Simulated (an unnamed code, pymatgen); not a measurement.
**What cell gives these lines?**

A single-phase powder gives the lines below with Cu Kα1 X-rays, λ = 1.54056 Å. Its formula is TiBiRu4.

The pattern is calculated, not measured: kinematic powder X-ray diffraction, neutral independent atoms without anomalous dispersion, Lorentz-polarisation factor of an unpolarised beam without monochromator (pymatgen; isotropic B of 0.86 Å² (Bi), 1.43 Å² (Ru) and 1.58 Å² (Ti)). Listed are lines of intensity 1 or more between 10° and 80°.

2θ in degrees (relative intensity): 19.163 (22), 20.038 (5.7), 20.777 (4.5), 27.865 (37), 28.411 (41), 34.623 (13), 35.962 (47), 38.891 (62), 39.871 (85), 40.723 (29), 41.063 (100), 42.279 (17), 44.126 (2.2), 45.375 (7.9), 46.807 (1.5), 53.041 (7.0), 54.003 (27), 57.574 (19), 58.004 (4.4), 58.787 (12), 59.512 (14), 59.916 (1.1), 60.405 (2.0), 62.921 (8.1), 63.849 (3.3), 64.136 (3.7), 65.498 (1.6), 66.434 (20), 68.943 (13), 71.084 (12), 71.900 (15), 73.045 (7.4), 76.254 (12), 76.338 (1.0), 76.494 (8.4), 78.869 (1.8), 79.502 (1.7)

Q: What are the crystal system, the lattice parameters and the possible space groups?

The lines index on orthorhombic axes, where 1/d² = h²/a² + k²/b² + l²/c². Least squares over the listed lines gives 1/a² = 0.037310, 1/b² = 0.013701 and 1/c² = 0.046698 Å⁻².

| 2θ (°) | 1/d² obs | hkl | 1/d² calc |
| --- | --- | --- | --- |
| 19.163 | 0.04670 | 001 | 0.04670 |
| 20.038 | 0.05101 | 110 | 0.05101 |
| 20.777 | 0.05480 | 020 | 0.05480 |
| 27.865 | 0.09771 | 111 | 0.09771 |
| 28.411 | 0.10150 | 021 | 0.10150 |
| 34.623 | 0.14924 | 200 | 0.14924 |
| 35.962 | 0.16061 | 130 | 0.16061 |
| 38.891 | 0.18679 | 002 | 0.18679 |
| 39.871 | 0.19594 | 201 | 0.19594 |
| 40.723 | 0.20404 | 220 | 0.20404 |
| 41.063 | 0.20731 | 131 | 0.20731 |
| 42.279 | 0.21920 | 040 | 0.21921 |
| 44.126 | 0.23780 | 112 | 0.23780 |
| 45.375 | 0.25073 | 221 | 0.25074 |
| 46.807 | 0.26591 | 041 | 0.26591 |
| 53.041 | 0.33603 | 202 | 0.33603 |
| 54.003 | 0.34741 | 132 | 0.34741 |
| 57.574 | 0.39084 | 222 | 0.39083 |

(The table shows the first 18 lines; the rest index alike.) Cell: a = 5.1771 Å, b = 8.5434 Å, c = 4.6276 Å; volume 204.7 Å³. The axes may be named in another order, which changes the symbols below.

All indices obey h+k=2n, so the lattice is C-centred (C). The space group sets no further condition on zones or rows. Absences alone leave C222, Cmm2, C2mm, Cm2m and Cmmm; intensities must choose among them.

In the model, 2 formula units of TiBiRu4 fill the cell, 17.1 Å³ a site, density 10.73 g/cm³.

Structure used (TiBiRu4, Cmmm (no. 65)):

| site | atom | x | y | z |
| --- | --- | --- | --- | --- |
| 2a | Bi | 0 | 0 | 0 |
| 4f | Ru | 1/4 | 1/4 | 1/2 |
| 4i | Ru | 1/2 | 0.1745 | 0 |
| 2c | Ti | 1/2 | 0 | 1/2 |

A made-up structure: cell and coordinates come from a PBE relaxation of a made-up starting structure.

Run times and hardware (TiBiRu4), all on 4 threads of Intel Xeon Platinum 8488C (Sapphire Rapids), shared host:

| program | run | level | atoms | k-mesh | cutoff | wall time |
| --- | --- | --- | --- | --- | --- | --- |
| pymatgen | X-ray powder pattern | – | – | – | – | 2.8 s |
| unnamed code | cell relaxation | PBE | 6 | 6×6×6 | 420 eV | 40 s |

[A formula made up here can match a known compound.]
